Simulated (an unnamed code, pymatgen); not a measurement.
# From a powder pattern to the unit cell

A single-phase powder gives the lines below with Cu Kα1 X-rays, λ = 1.54056 Å. It contains Ag and S.

Simulated with pymatgen: kinematic powder X-ray diffraction, neutral independent atoms without anomalous dispersion, Lorentz-polarisation factor of an unpolarised beam without monochromator; isotropic B of 0.98 Å² (Ag) and 1.31 Å² (S). Listed are lines of intensity 0.5 or more between 10° and 60°.

```
2θ (°)      I
22.779   57.4
26.552   17.9
28.416   44.5
28.743  100.0
32.150    6.9
33.732    8.1
36.048    8.2
38.886    2.0
40.861   51.2
45.328   44.3
45.684   17.7
46.525   11.4
47.075   15.1
49.190   14.5
51.639   11.4
52.216    3.8
52.722    3.7
54.681   11.4
57.381   14.0
57.492    1.4
57.977    2.4
58.798    1.1
59.527    3.3
```

Find the lattice, the cell and the symmetry.

A cell with orthorhombic axes accounts for every line: 1/d² = h²/a² + k²/b² + l²/c². Least squares over the listed lines gives 1/a² = 0.040340, 1/b² = 0.025384 and 1/c² = 0.063495 Å⁻².

```
2θ (°)  1/d² obs  hkl  1/d² calc
22.779   0.06573  110    0.06572
26.552   0.08888  011    0.08888
28.416   0.10153  020    0.10153
28.743   0.10383  101    0.10383
32.150   0.12922  111    0.12922
33.732   0.14187  120    0.14187
36.048   0.16136  200    0.16136
38.886   0.18675  210    0.18674
40.861   0.20537  121    0.20537
45.328   0.25024  211    0.25024
45.684   0.25398  002    0.25398
46.525   0.26289  220    0.26289
47.075   0.26879  130    0.26879
49.190   0.29195  031    0.29195
51.639   0.31971  112    0.31970
52.216   0.32639  221    0.32639
52.722   0.33229  131    0.33229
54.681   0.35551  022    0.35551
57.381   0.38844  310    0.38844
57.492   0.38982  230    0.38981
57.977   0.39585  122    0.39585
58.798   0.40613  040    0.40614
59.527   0.41534  202    0.41534
```

Cell: a = 4.9789 Å, b = 6.2766 Å, c = 3.9685 Å; volume 124.0 Å³. The axes may be named in another order, which changes the symbols below.

In the true structure no condition holds for general hkl: the lattice is primitive. Further conditions: 0kl: k+l=2n; h0l: h+l=2n (conditions on zones mark glide planes, those on rows screw axes). Absences alone leave Pnn2 and Pnnm; intensities must choose among them.

The lines alone don't give the cell's content. In the model, 2 formula units of AgS2 fill the cell, 20.7 Å³ a site, density 4.61 g/cm³.

The pattern was computed from this structure, AgS₂, Pnnm (no. 58):

```csv
site,atom,x,y,z
2a,Ag,0,0,0
4g,S,0.6636,0.0957,1/2
```

The structure is made up (other elements in a known structure type) and was relaxed with DFT (PBE) in that symmetry; it need not be stable.

Run times and hardware (AgS2), all on 4 threads of Arm Neoverse V1, shared host:

| program | run | level | atoms | k-mesh | cutoff | wall time |
| --- | --- | --- | --- | --- | --- | --- |
| pymatgen | X-ray powder pattern | – | – | – | – | 1.9 s |
| unnamed code | cell relaxation | PBE | 6 | 6×5×7 | 420 eV | 23 s |

[Logs are printed without paths, hosts, clocks, repeated set-up lines and the standing remarks that a program may print on its own settings, such as how far it seeks lower states.]

[A formula made up here can match a known compound.]
